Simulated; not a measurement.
# Band gap of SnI2 (1T monolayer) from density functionals to GW, part 2 of 2

Aim: the gap of SnI2 (1T monolayer) at several levels of theory on one structure, with the time that each takes.

Density functionals, hybrids and G0W0, plane waves, PAW. Known limits of the many-body steps: not at the basis limit; coarse mesh for a sheet; no spin-orbit coupling.

So far. Step 5 (HSE06 on the 6×6×1 mesh): The gap stands +0.66 eV against PBE. Step 6 (PBE0 on the 6×6×1 mesh): The gap stands +1.31 eV against PBE.

In doubt: masses and optical values from hybrid runs of this build are listed as unsure (step 8), which bears on the screening that GW takes from such a start.

**7. G0W0@PBE, 6×6×1 mesh, 1453 empty bands, screening to 110 eV**

G0W0 replaces the xc potential by the self-energy, built once from these orbitals. Only a window of levels is corrected, while the sums run over the empty bands that the input names.

This step: G0W0 on PBE, plane waves, PAW.

input.yaml reads:

```yaml
crystal:
  lattice:
    - [4.575192308, 0.0, 0.0]
    - [-2.287596154, 3.962232766, 0.0]
    - [0.0, 0.0, 30.6]
  atoms:
    - { symbol: Sn, position: [0.0, 0.0, 0.5] }
    - { symbol: I, position: [0.3333333333, 0.6666666667, 0.5603230293] }
    - { symbol: I, position: [0.6666666667, 0.3333333333, 0.4396769707] }
  periodic: [true, true, false]
kpoints:
  mp_grid: { grid: [6, 6, 1] }
hamiltonian:
  xc: pbe
scf:
  occupations: { method: fixed }
  convergence: { dr2_threshold: 1.0e-10 }
gw:
  n_empty_bands: 1453
  ecut_chi: 110.0
  qp_bands: [v2, c2]
  qp_kpoints: band_edges
  screening: { model: contour_deformation }
```

Started as:

```console
$ dft run input.yaml --threads 3 --pin off --max-ram 92160MiB --backend cuda --events-out ev --progress --plain --runs-dir out --devices 1 --max-vram 13GiB
```

Numbers of over 12 decimals in the logs are rounded to 6 here.

Log:

```text
GPUs: using 1 of 1 available (devices: 1).
[...]
GPU FFT provider: cuFFT
GPU libraries: cuBLAS 13.8.2, cuFFT 12.4.0, cuSOLVER 12.3.4
Crystal: 3 atoms, lattice volume = 554.716 Å³
Basis set: ecut = 420 eV, 10873 PW (Γ)
Bands: 29, of which v1, the nominal top of the filled ones, is band 24 counted from 1 (23 counted from 0)
Symmetry: 12 space group operations
[...]
k-points: 7 of 36
[...]
1    26     -2.9083    -8.2472    -3.3356   -12.0600  0.7619    -2.4256    -2.4311  root
[...]
6    23     -7.2834   -16.7293     1.9050   -13.7692  0.7189    -8.3826    -8.3385  root
     6    24     -6.1169   -16.4595     0.9644   -14.5252  0.7453    -7.1135    -7.0868  root
     6    25     -2.4819    -8.3505    -3.4099   -12.2721  0.7575    -1.9635    -1.9703  root
     6    26     -2.4819    -8.3505    -3.4099   -12.2721  0.7575    -1.9635    -1.9703  root
[key lines of the parts left out:]
SCF converged after 9 iterations
Free energy (F): -21051.620100 eV
Fermi energy:    -6.032538 eV
```

It took 2 min on 1 × NVIDIA H100 80GB HBM3 (shared by 6 runs) with 3 threads of AMD EPYC 7R13 (Zen 3), shared host; peak memory 5.6 GiB.

This step gave:

* bands summed: 1477
* plane waves in the screening matrix: 1433
* G0W0 gap on the mesh: 3.444 eV
* k of the valence top: 0, 0.1667, 0
* k of the conduction bottom: 0, 0, 0
* starting gap on the mesh: 2.075 eV
* least direct G0W0 gap on the computed points: 3.826 eV

The gap on the mesh goes from 2.07 eV to 3.44 eV, a correction of +1.37 eV. Between the two edge states, bare exchange in place of the xc potential would open the gap by 5.42 eV, and correlation takes back 4.06 eV. The start differs from the 2.05 eV found before because this mesh misses an edge.

**8. G0W0@HSE06, 6×6×1 mesh, 675 empty bands, screening to 66 eV**

The same correction from a different start measures what one shot leaves open. Bands and cutoff are not those of the step before, so part of the change comes from them.

This step: G0W0 on HSE06, plane waves, PAW.

Changes to input.yaml since step 7:

```diff
@@ -13,9 +13,8 @@
 hamiltonian:
-  xc: pbe
+  xc: hse06
 scf:
   occupations: { method: fixed }
-  convergence: { dr2_threshold: 1.0e-10 }
 gw:
-  n_empty_bands: 1453
-  ecut_chi: 110.0
+  n_empty_bands: 675
+  ecut_chi: 66.0
   qp_bands: [v2, c2]
```

Log:

```text
GPUs: using 1 of 1 available (devices: 1).
[...]
GPU FFT provider: cuFFT
GPU libraries: cuBLAS 13.8.2, cuFFT 12.4.0, cuSOLVER 12.3.4
Crystal: 3 atoms, lattice volume = 554.716 Å³
Basis set: ecut = 420 eV, 10873 PW (Γ)
Bands: 29, of which v1, the nominal top of the filled ones, is band 24 counted from 1 (23 counted from 0)
Symmetry: 12 space group operations
[...]
k-points: 7 of 36
[...]
1    25     -3.3057    -7.2800    -2.9567   -10.7682  0.8030    -2.7697    -2.7743  root
     1    26     -2.7188    -7.9331    -3.0104   -11.5236  0.7951    -2.1328    -2.1387  root
[...]
6    23     -8.0128   -16.7722     1.7963   -14.4784  0.7576    -8.5165    -8.5103  root
     6    24     -6.6276   -16.4658     0.9776   -14.9847  0.7823    -7.1355    -7.1310  root
     6    25     -2.2605    -8.0508    -3.0499   -11.7120  0.7918    -1.6422    -1.6492  root
     6    26     -2.2605    -8.0508    -3.0499   -11.7120  0.7918    -1.6422    -1.6492  root
[key lines of the parts left out:]
Free energy (F): -21064.994081 eV
Fermi energy:    -6.534668 eV
```

Wall time 2.6 min (1 × NVIDIA H100 80GB HBM3 (shared by 6 runs) with 3 threads); peak memory 3.4 GiB; 3.1 min of CPU time.

This step gave:

| Quantity | Value |
| --- | --- |
| bands summed | 699 |
| plane waves in the screening matrix | 611 |
| G0W0 gap on the mesh | 3.716 eV |
| k of the valence top | 0, 0.1667, 0 |
| k of the conduction bottom | 0, 0, 0 |
| starting gap on the mesh | 2.734 eV |
| least direct G0W0 gap on the computed points | 4.117 eV |

Against the run with 6×6×1 mesh, 1453 empty bands, screening to 110 eV on PBE, the gap moves by +0.27 eV, while the start moved by +0.66 eV.

**9. Gap and cost by level**

Times are wall times on 1 × NVIDIA H100 80GB HBM3 (shared by 6 runs) with 3 threads of AMD EPYC 7R13 (Zen 3), shared host, good to a factor of about two. G0W0 rows are gaps on the mesh, lowered by the amount that the mesh misses the start's edges, a rough step that assumes the same correction there, and left as they are where G0W0 moved an edge. Each GW time includes its own self-consistent start, and the row with a band path holds that path's cost.

```
     level   mesh  empty bands, cutoff  gap (eV)  least direct gap (eV)     time
       PBE  6×6×1                    -      2.05                   2.43    7.3 s
   PBE+SOC  6×6×1                    -      1.89                   2.20     12 s
    r2SCAN  6×6×1                    -      2.36                   2.73     14 s
     HSE06  6×6×1                    -      2.70                   3.09     37 s
      PBE0  6×6×1                    -      3.35                   3.74     33 s
  G0W0@PBE  6×6×1         1453, 110 eV      3.42                      -    2 min
G0W0@HSE06  6×6×1           675, 66 eV      3.68                      -  2.6 min
```

**10. What came out**

```
PBE              : 2.05 eV
PBE+SOC          : 1.89 eV
r2SCAN           : 2.36 eV
HSE06            : 2.70 eV
PBE0             : 3.35 eV
G0W0@PBE         : 3.42 eV (1477 bands)
G0W0@HSE06       : 3.68 eV (699 bands)
how G0W0 is read : gap on the mesh, lowered by the amount that the mesh misses the start's edges, a rough step that assumes the same correction there
known limits     : not at the basis limit; coarse mesh for a sheet; no spin-orbit coupling
```

In words: The lowest rung within 0.25 eV of G0W0@PBE is PBE0 (3.35 eV), though that yardstick moves with the start of G0W0. Of the functionals, PBE0 lies nearest G0W0@PBE (−0.06 eV), at 0.28 times its time. The G0W0 values span 0.27 eV over their starting points, which themselves span 0.66 eV; the highest and lowest are at different counts of bands, so the spread is not like for like. PBE0 lies 0.65 eV above HSE06, from the long-range exchange that HSE06 screens away. Spin-orbit coupling changes the PBE gap by −0.16 eV; only rows marked SOC hold it. The G0W0 rows differ in bands and cutoff, so their differences hold a basis part of either sign. Bands and cutoff are finite, so the gap is not at the basis limit. The miss can reach some tenths of an eV and take either sign; the mesh is an error of its own. The mesh in the plane is coarse for a sheet; gap and any exciton binding can still move on denser ones.

[Paths, hosts, dates, memory and timing lines, banners, echoed tables and standing remarks are left out of the program output.]

[Logs are printed without paths, hosts, clocks, repeated set-up lines and the standing remarks that a program may print on its own settings, such as how far it seeks lower states.]

[Runs of the session that timed out or met a known fault of the program may be left out.]

[Cells called generated may have been cut or substituted from an entry of the Crystallography Open Database or the Materials Project.]

[Hosts, paths, dates, database ids (printed as entryN), source tags and the programs' standing remarks are cut or masked in the printed files.]
